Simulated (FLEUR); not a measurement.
**2 ML Fe on W(110), 3 substrate layers: anisotropy by force theorems**

One state of 2 ML Fe on W(110), 3 substrate layers is converged without symmetry. Force theorems then give its anisotropy.

Program: FLEUR MaX-R8.1. Level of theory: PBE; all-electron FLAPW film, Dirac cores, scalar-relativistic bands. Results are calculated unless marked as measured.

**1. Set-up**

The cell holds 5 atoms: 3 W and 2 Fe. Its edges and angles: a = 2.741 Å, b = 2.741 Å, c = 22.461 Å, α = 90.0°, β = 90.0°, γ = 109.5°. Pseudomorphic film, hard-sphere layer spacings, unrelaxed. Vacuum lies along c.

As a file:

```
W Fe
1.0
     1.58234   -2.23777    0.00000
     1.58234    2.23777    0.00000
     0.00000    0.00000   22.46135
W Fe
3 2
Direct
  0.00000 0.00000 0.31165
  0.50000 0.50000 0.41128
  0.00000 0.00000 0.51090
  0.50000 0.50000 0.60334
  0.00000 0.00000 0.68835
```

**2. Self-consistent state**

The force theorems are single passes in this state's potential, so it has to be converged first.

No symmetry is used, so that later steps may turn the spins freely; k and −k are joined. FLEUR takes the sheet as a true film: the images along c are dropped, heights are typed in bohr, and the vacuum on both sides is semi-infinite. inpgen writes inp.xml from crystal.txt; cutoffs, mixing, functional, smearing and local orbitals are then set in the file. The k list scf (kpts.xml, not shown) is a Γ-centred 10×10×1 mesh; where the ranks do not divide the number of points, some are split in two of half the weight.

inp.xml reads:

```
<?xml version="1.0" encoding="UTF-8" standalone="no"?>
<fleurInput fleurInputVersion="0.39">
   <comment>
      Fe2W3
   </comment>
   <calculationSetup>
      <cutoffs Kmax="3.68" Gmax="11.0" GmaxXC="11.0" numbands="0"/>
      <scfLoop itmax="150" minDistance="0.00002" maxIterBroyd="15" imix="Anderson" alpha="0.03" precondParam="0.0" spinf="2.0" sdNocoIR="T"/>
      <coreElectrons ctail="F" frcor="F" kcrel="0" coretail_lmax="0"/>
      <xcFunctional name="pbe" relativisticCorrections="F"/>
      <magnetism jspins="2" l_noco="F" l_ss="F">
         <qss>0.0 0.0 0.0</qss>
         <mtNocoParams l_mperp="F" l_mtNocoPot="F" l_relaxSQA="F" mag_mixing_scheme="0" mix_RelaxWeightOffD="1.0" l_constrained="F" mix_constr="1.0"/>
         <sourceFreeMag l_sourceFree="F" l_scaleMag="F" mag_scale="1.0"/>
      </magnetism>
      <soc l_soc="F" theta="0.0" phi="0.0" spav="F"/>
      <expertModes spex="0" secvar="F"/>
      <geometryOptimization l_f="F" forcealpha="1.0" forcemix="BFGS" epsdisp="0.00001" epsforce="0.00001"/>
      <ldaU l_linMix="F" mixParam="0.05" spinf="1.0"/>
   </calculationSetup>
   <cell>
      <bzIntegration valenceElectrons="74.0" mode="hist" fermiSmearingEnergy="0.00183747">
         <kPointListSelection listName="scf"/>
         <xi:include xmlns:xi="http://www.w3.org/2001/XInclude" href="kpts.xml"> </xi:include>
      </bzIntegration>
      <xi:include xmlns:xi="http://www.w3.org/2001/XInclude" href="sym.xml"> </xi:include>
      <filmLattice scale="1.0" dVac="21.71" dTilda="24.21">
         <bravaisMatrixFilm>
            <row-1>    2.9901986846301867    -4.2287799887506399</row-1>
            <row-2>    2.9901986846301867     4.2287799887506399</row-2>
         </bravaisMatrixFilm>
         <vacuumEnergyParameters vacuum="1" spinUp="-.25" spinDown="-.25"/>
         <vacuumEnergyParameters vacuum="2" spinUp="-.25" spinDown="-.25"/>
      </filmLattice>
   </cell>
   <atomSpecies>
      <species name="Tungsten (W)" element="W" atomicNumber="74">
         <mtSphere radius="2.46" gridPoints="813" logIncrement="0.016"/>
         <atomicCutoffs lmax="10" lnonsphr="8"/>
         <electronConfig flipSpins="F">
            <coreConfig>(1s1/2) (2s1/2) (2p1/2) (2p3/2) (3s1/2) (3p1/2) (3p3/2) (4s1/2) (3d3/2) (3d5/2) (4p1/2) (4p3/2) (4d3/2) (4d5/2) (4f5/2) (4f7/2)</coreConfig>
            <valenceConfig>(5s1/2) (5p1/2) (5p3/2) (6s1/2) (5d3/2) (5d5/2)</valenceConfig>
            <stateOccupation state="(5d3/2)" spinUp="0.800000" spinDown="0.800000"/>
            <stateOccupation state="(5d5/2)" spinUp="1.200000" spinDown="1.200000"/>
         </electronConfig>
         <energyParameters s="6" p="6" d="5" f="5"/>
         <lo type="SCLO" l="0" n="5" eDeriv="0"/>
         <lo type="SCLO" l="1" n="5" eDeriv="0"/>
      </species>
      <species name="Iron (Fe) 2.800" element="Fe" atomicNumber="26">
         <mtSphere radius="2.23" gridPoints="737" logIncrement="0.016"/>
         <atomicCutoffs lmax="8" lnonsphr="6"/>
         <electronConfig flipSpins="F">
            <coreConfig>(1s1/2) (2s1/2) (2p1/2) (2p3/2)</coreConfig>
            <valenceConfig>(3s1/2) (3p1/2) (3p3/2) (4s1/2) (3d3/2) (3d5/2)</valenceConfig>
            <stateOccupation state="(3d3/2)" spinUp="1.4" spinDown="1.0"/>
            <stateOccupation state="(3d5/2)" spinUp="3.0" spinDown="0.6"/>
         </electronConfig>
         <energyParameters s="4" p="4" d="3" f="4"/>
         <lo type="SCLO" l="0" n="3" eDeriv="0"/>
         <lo type="SCLO" l="1" n="3" eDeriv="0"/>
      </species>
   </atomSpecies>
   <atomGroups>
      <atomGroup species="Tungsten (W)">
         <filmPos label="                   1">.0000000000 .0000000000 -7.9948351245</filmPos>
         <force calculate="T" relaxXYZ="TTT"/>
         <nocoParams  alpha="0.0" beta="0.0"/>
      </atomGroup>
      <atomGroup species="Tungsten (W)">
         <filmPos label="                   2">1.000/2.000 1.000/2.000 -3.7660030922</filmPos>
         <force calculate="T" relaxXYZ="TTT"/>
         <nocoParams  alpha="0.0" beta="0.0"/>
      </atomGroup>
      <atomGroup species="Tungsten (W)">
         <filmPos label="                   3">.0000000000 .0000000000 .4628289402</filmPos>
         <force calculate="T" relaxXYZ="TTT"/>
         <nocoParams  alpha="0.0" beta="0.0"/>
      </atomGroup>
      <atomGroup species="Iron (Fe) 2.800">
         <filmPos label="                   4">1.000/2.000 1.000/2.000 4.3861785915</filmPos>
         <force calculate="T" relaxXYZ="TTT"/>
         <nocoParams  alpha="0.0" beta="0.0"/>
      </atomGroup>
      <atomGroup species="Iron (Fe) 2.800">
         <filmPos label="                   5">.0000000000 .0000000000 7.9948351245</filmPos>
         <force calculate="T" relaxXYZ="TTT"/>
         <nocoParams  alpha="0.0" beta="0.0"/>
      </atomGroup>
   </atomGroups>
   <output dos="F" band="F" slice="F">
      <bandDOS minEnergy="-.5*Htr" maxEnergy="0.5*Htr" sigma="0.015" storeEVData="T"/>
      <plotting iplot="0" polar="F">
         <plot TwoD="T" vec1="  1.0  0.0  0.0" vec2="  0.0  1.0  0.0" vec3="  0.0  0.0  1.0" zero="  0.0  0.0 -0.5" file="plot"/>
      </plotting>
      <moessbauerParams electricFieldGradient="F" isomerShift="F" coreHyperfine="F" valenceHyperfine="F"/>
   </output>
</fleurInput>
```

crystal.txt reads:

```
Fe2W3
&input film=T cartesian=F /
1.58234500000  -2.23777400000  0.00000000000
1.58234500000  2.23777400000  0.00000000000
0.00000000000  0.00000000000  1.00000000000
1.8897261246
1.0 1.0 1.0

5
74 0.00000000000  0.00000000000  -7.99483512455
74 0.50000000000  0.50000000000  -3.76600309219
74 0.00000000000  0.00000000000  0.46282894018
26 0.50000000000  0.50000000000  4.38617859154 : 2.800
26 0.00000000000  0.00000000000  7.99483512455 : 2.800

&kpt div1=10 div2=10 div3=1 gamma=T /
```

On the command line:

```console
$ OMP_NUM_THREADS=1 inpgen -f crystal.txt -nosym -noco > inpgen.log  # inp.xml is then edited as shown
$ OMP_NUM_THREADS=1 mpirun -n 8 fleur_MPI > fleur.log
```

What it wrote:

```text
Welcome to FLEUR        (www.flapw.de)
      MaX-Release 8.1          (www.max-centre.eu)

 ========== k-point set info ==========
 Selected k-point list: scf
 k-point list type: mesh
 0 x 0 x 0
 Number of k points: 56

 ------------Calculation Setup---------------------------
 Number of MPI-tasks      :            8
 Number of PE/node        :            8
 Number of OMP-threads    :            1
 k-points in parallel     :            8
 pe's per k-point         :            1
 No of k-point loops      :            7
 Eigenvalue solver        :       lapack
 Number of basis functions:          571
 Approximate size of matrices (H+S) per k-point:         0.010 GB
 --------------------------------------------------------
 Iteration:     1   Distance:      30.04737285 me/bohr^3
 Iteration:     2   Distance:      57.66819973 me/bohr^3
 Iteration:     3   Distance:      14.94367463 me/bohr^3
 Iteration:     4   Distance:      18.39683700 me/bohr^3
 Iteration:     5   Distance:      14.94730495 me/bohr^3
 Iteration:     6   Distance:      12.65756735 me/bohr^3
 Iteration:     7   Distance:      12.65380338 me/bohr^3
 Iteration:     8   Distance:      12.21451885 me/bohr^3
 Iteration:     9   Distance:       7.86709236 me/bohr^3
 Iteration:    10   Distance:       7.64348984 me/bohr^3
[... 37 iterations left out ...]
 Iteration:    48   Distance:       0.00129644 me/bohr^3
 Iteration:    49   Distance:       0.00084123 me/bohr^3
 Iteration:    50   Distance:       0.00038872 me/bohr^3
 Iteration:    51   Distance:       0.00043840 me/bohr^3
 Iteration:    52   Distance:       0.00042058 me/bohr^3
 Iteration:    53   Distance:       0.00010419 me/bohr^3
 Iteration:    54   Distance:       0.00007448 me/bohr^3
 Iteration:    55   Distance:       0.00008155 me/bohr^3
 Iteration:    56   Distance:       0.00002928 me/bohr^3
 Iteration:    57   Distance:       0.00001490 me/bohr^3

 ********************************************************************
 Run finished successfully
 Stop message:
   all done
 ********************************************************************

--- out.xml (last complete iteration) ---
<iteration numberForCurrentRun="   57" overallNumber="   57">
         [... left out ...]
         <bandgap value="0.0063204845" units="eV"/>
         <sumValenceSingleParticleEnergies value="-92.4704359522" units="Htr"/>
         <FermiEnergy value="-0.1543403624" units="Htr"/>
         <valenceDensity>
            <mtCharges spin="1">
               <mtCharge atomType="1" total="5.9078927" s="1.1965694" p="3.0939132" d="1.5954041" f="0.0180731"/>
               <mtCharge atomType="2" total="5.9764480" s="1.1950036" p="3.1335303" d="1.6175172" f="0.0251156"/>
               <mtCharge atomType="3" total="5.8940578" s="1.1931457" p="3.1194468" d="1.5519009" f="0.0240453"/>
               <mtCharge atomType="4" total="8.5156302" s="1.1647167" p="3.1321679" d="4.2093051" f="0.0075452"/>
               <mtCharge atomType="5" total="8.6808587" s="1.1616822" p="3.0815331" d="4.4319245" f="0.0044445"/>
            </mtCharges>
            <mtCharges spin="2">
               <mtCharge atomType="1" total="5.8827276" s="1.1965253" p="3.0892515" d="1.5754549" f="0.0176256"/>
               <mtCharge atomType="2" total="5.9647115" s="1.1950480" p="3.1350298" d="1.6039559" f="0.0253805"/>
               <mtCharge atomType="3" total="5.9989487" s="1.1975601" p="3.1308295" d="1.6423852" f="0.0233862"/>
               <mtCharge atomType="4" total="6.0837909" s="1.1591215" p="3.1503607" d="1.7662958" f="0.0065717"/>
               <mtCharge atomType="5" total="5.7629841" s="1.1522276" p="3.0902805" d="1.5163994" f="0.0033619"/>
            </mtCharges>
            <spinDependentCharge spin="1" total="39.6255308" interstitial="4.5076179" mtSpheres="34.9748874" vacuum1="0.0512249" vacuum2="0.0918005"/>
            <spinDependentCharge spin="2" total="34.3744694" interstitial="4.5563441" mtSpheres="29.6931629" vacuum1="0.0395451" vacuum2="0.0854173"/>
            <totalCharge value="74.0000001993"/>
         </valenceDensity>
         [... left out ...]
         <allElectronCharges>
            <spinDependentCharge spin="1" total="139.6255308" interstitial="4.5198466" mtSpheres="134.9626587" vacuum1="0.0512249" vacuum2="0.0918005"/>
            <spinDependentCharge spin="2" total="134.3744694" interstitial="4.5686022" mtSpheres="129.6809048" vacuum1="0.0395451" vacuum2="0.0854173"/>
            <totalCharge value="274.0000002363"/>
         </allElectronCharges>
         <magneticMomentsInMTSpheres units="muBohr">
            <globalMagMoment atomType="1" vec="0.00000   0.00000   0.02516"/>
            <localMagMoment atomType="1" vec="0.00000   0.00000   0.02516"/>
            <globalMagMoment atomType="2" vec="0.00000   0.00000   0.01174"/>
            <localMagMoment atomType="2" vec="0.00000   0.00000   0.01174"/>
            <globalMagMoment atomType="3" vec="0.00000   0.00000  -0.10485"/>
            <localMagMoment atomType="3" vec="0.00000   0.00000  -0.10485"/>
            <globalMagMoment atomType="4" vec="0.00000   0.00000   2.43184"/>
            <localMagMoment atomType="4" vec="0.00000   0.00000   2.43184"/>
            <globalMagMoment atomType="5" vec="0.00000   0.00000   2.91787"/>
            <localMagMoment atomType="5" vec="0.00000   0.00000   2.91787"/>
         </magneticMomentsInMTSpheres>
         <moessbauerParams unitsHFF="kG" unitsIS="e/bohr^3" unitsEFG="Htr/bohr^2">
         </moessbauerParams>
         <totalEnergy value="   -51043.9302481240" units="Htr">
            <sumOfEigenvalues value="   -31312.7925884145">
               <coreElectrons value="-31220.3221524623"/>
               <valenceElectrons value="-92.4704359522"/>
            </sumOfEigenvalues>
            <densityCoulombPotentialIntegral value="-87120.0780099333"/>
            <densityEffectivePotentialIntegral value="-88542.3722797919"/>
            <chargeDenXCDenIntegral value="-1087.9659441096"/>
            <FockExchangeEnergyValence value="0.0000000000"/>
            <FockExchangeEnergyCore value="0.0000000000"/>
            <atomTypeDependentContributions atomType="1">
               <electronNucleiInteractionDifferentMTs value="20168.7748335388"/>
               <MadelungTerm value="-23.8370268706"/>
            </atomTypeDependentContributions>
            <atomTypeDependentContributions atomType="2">
               <electronNucleiInteractionDifferentMTs value="20171.5611390535"/>
               <MadelungTerm value="-20.9766497816"/>
            </atomTypeDependentContributions>
            <atomTypeDependentContributions atomType="3">
               <electronNucleiInteractionDifferentMTs value="20170.6384822693"/>
               <MadelungTerm value="-21.9923120202"/>
            </atomTypeDependentContributions>
            <atomTypeDependentContributions atomType="4">
               <electronNucleiInteractionDifferentMTs value="1518.1957976135"/>
               <MadelungTerm value="-5.6699893485"/>
            </atomTypeDependentContributions>
            <atomTypeDependentContributions atomType="5">
               <electronNucleiInteractionDifferentMTs value="1517.3142387150"/>
               <MadelungTerm value="-6.5445212142"/>
            </atomTypeDependentContributions>
            <tkbTimesEntropy value="0.0014703667"/>
            <freeEnergy value="-51043.9317184908"/>
            <extrapolationTo0K value="-51043.9309833074"/>
         </totalEnergy>
         <densityConvergence units="me/bohr^3">
            <chargeDensity spin="1" distance="0.0000046040"/>
            <chargeDensity spin="2" distance="0.0000137175"/>
            <overallChargeDensity distance="0.0000149047"/>
            <spinDensity distance="0.0000140209"/>
         </densityConvergence>
      </iteration>
```

The job ended after 5.9 min (8 MPI ranks of Arm Neoverse V2, shared host; peak memory 2 GiB; 47 min of CPU time).

Spin moment in the muffin-tin sphere by atom:

```
atom  spin moment in the muffin-tin sphere (μB)
  W1                                       0.03
  W2                                       0.01
  W3                                      -0.10
 Fe4                                       2.43
 Fe5                                       2.92
```

Read from the output:

```
free energy                                                       : -1388976.1415 eV
program's band gap on this mesh (in a metal only a level spacing) : 0.006320 eV
magnetization                                                     : 5.251 μB
final state                                                       : ferromagnetic, with opposed induced moments
```

After 57 cycles the largest moment stands at 2.92 μB.

**3. Energy against the direction of the moments, rung 1**

Anisotropy is a small difference, so it is taken from sums over occupied states at a frozen potential, where most errors cancel.

One pass with spin–orbit coupling for each direction, from the saved density. The k list mae (kpts.xml, not shown) is a Γ-centred 16×16×1 mesh.

inp.xml: that of step 2 with these lines changed.

```diff
@@ -6,4 +6,4 @@
    <calculationSetup>
-      <cutoffs Kmax="3.68" Gmax="11.0" GmaxXC="11.0" numbands="0"/>
-      <scfLoop itmax="150" minDistance="0.00002" maxIterBroyd="15" imix="Anderson" alpha="0.03" precondParam="0.0" spinf="2.0" sdNocoIR="T"/>
+      <cutoffs Kmax="3.68" Gmax="11.0" GmaxXC="11.0" numbands="154"/>
+      <scfLoop itmax="1" minDistance="0.00002" maxIterBroyd="15" imix="Anderson" alpha="0.03" precondParam="0.0" spinf="2.0" sdNocoIR="T"/>
       <coreElectrons ctail="F" frcor="F" kcrel="0" coretail_lmax="0"/>
@@ -15,3 +15,3 @@
       </magnetism>
-      <soc l_soc="F" theta="0.0" phi="0.0" spav="F"/>
+      <soc l_soc="T" theta="0.0" phi="0.0" spav="F"/>
       <expertModes spex="0" secvar="F"/>
@@ -22,3 +22,3 @@
       <bzIntegration valenceElectrons="74.0" mode="hist" fermiSmearingEnergy="0.00183747">
-         <kPointListSelection listName="scf"/>
+         <kPointListSelection listName="mae"/>
          <xi:include xmlns:xi="http://www.w3.org/2001/XInclude" href="kpts.xml"> </xi:include>
@@ -97,2 +97,5 @@
    </output>
+   <forceTheorem>
+      <MAE theta="0.0 1.5707963 1.5707963" phi="0.0 0.0 1.5707963"/>
+   </forceTheorem>
 </fleurInput>
```

On the command line:

```console
$ OMP_NUM_THREADS=1 mpirun -n 8 fleur_MPI -warn_only > fleur.log
```

What it wrote:

```text
[banner, memory and clock lines left out]
Welcome to FLEUR        (www.flapw.de)
      MaX-Release 8.1          (www.max-centre.eu)

 ========== k-point set info ==========
 Selected k-point list: mae
 k-point list type: mesh
 0 x 0 x 0
 Number of k points: 256

 [... set-up left out ...]
 ********************************************************************
 Run finished successfully
 Stop message:
   Forcetheorem MAE
 ********************************************************************

--- out.xml (force theorem) ---
<Forcetheorem_MAE Angles="3" units="Htr">
            <Angle theta="0.0000000" phi="0.0000000" ev-sum="-92.557317976"/>
            <Angle theta="1.5707963" phi="0.0000000" ev-sum="-92.557287317"/>
            <Angle theta="1.5707963" phi="1.5707963" ev-sum="-92.557333395"/>
         </Forcetheorem_MAE>
```

Run time: 93 s. Hardware: 8 MPI ranks; peak memory 2.6 GiB.

Anisotropy energies, by row:

```
axis  x  y  z  band energy less the first axis' (meV a cell)
   z  0  0  1                                              0
   x  1  0  0                                         0.8343
   y  0  1  0                                        -0.4196
```

Shape anisotropy is not in these numbers.

**4. Anisotropy by the force theorem, rung 2**

A second rung shows how far the first can be trusted.

The k list mae (kpts.xml, not shown) is a Γ-centred 25×25×1 mesh.

inp.xml is that of step 3.

What it wrote:

```text
[banner, memory and clock lines left out]
Welcome to FLEUR        (www.flapw.de)
      MaX-Release 8.1          (www.max-centre.eu)

 ========== k-point set info ==========
 Selected k-point list: mae
 k-point list type: mesh
 0 x 0 x 0
 Number of k points: 632

 [... set-up left out ...]
 ********************************************************************
 Run finished successfully
 Stop message:
   Forcetheorem MAE
 ********************************************************************

--- out.xml (force theorem) ---
<Forcetheorem_MAE Angles="3" units="Htr">
            <Angle theta="0.0000000" phi="0.0000000" ev-sum="-92.557476770"/>
            <Angle theta="1.5707963" phi="0.0000000" ev-sum="-92.557454053"/>
            <Angle theta="1.5707963" phi="1.5707963" ev-sum="-92.557496094"/>
         </Forcetheorem_MAE>
```

The job ended after 3.8 min (8 MPI ranks; peak memory 4.7 GiB; 30 min of CPU time).

Anisotropy energies, by row:

```
axis  x  y  z  band energy less the first axis' (meV a cell)
   z  0  0  1                                              0
   x  1  0  0                                         0.6182
   y  0  1  0                                        -0.5258
```

(Part 1 of 2 ends here.)

[Logs and program files are shortened in this print: banners, set-up blocks, solver, clock and traceback lines can be left out without a mark of their own.]

[Logs are printed without paths, hosts, clocks, repeated set-up lines and the standing remarks that a program may print on its own settings, such as how far it seeks lower states.]

[Hosts, paths, dates, database ids (printed as entryN), source tags and the programs' standing remarks are cut or masked in the printed files.]

[Where a cell is said to come from a database of computed structures, the database is the Materials Project.]
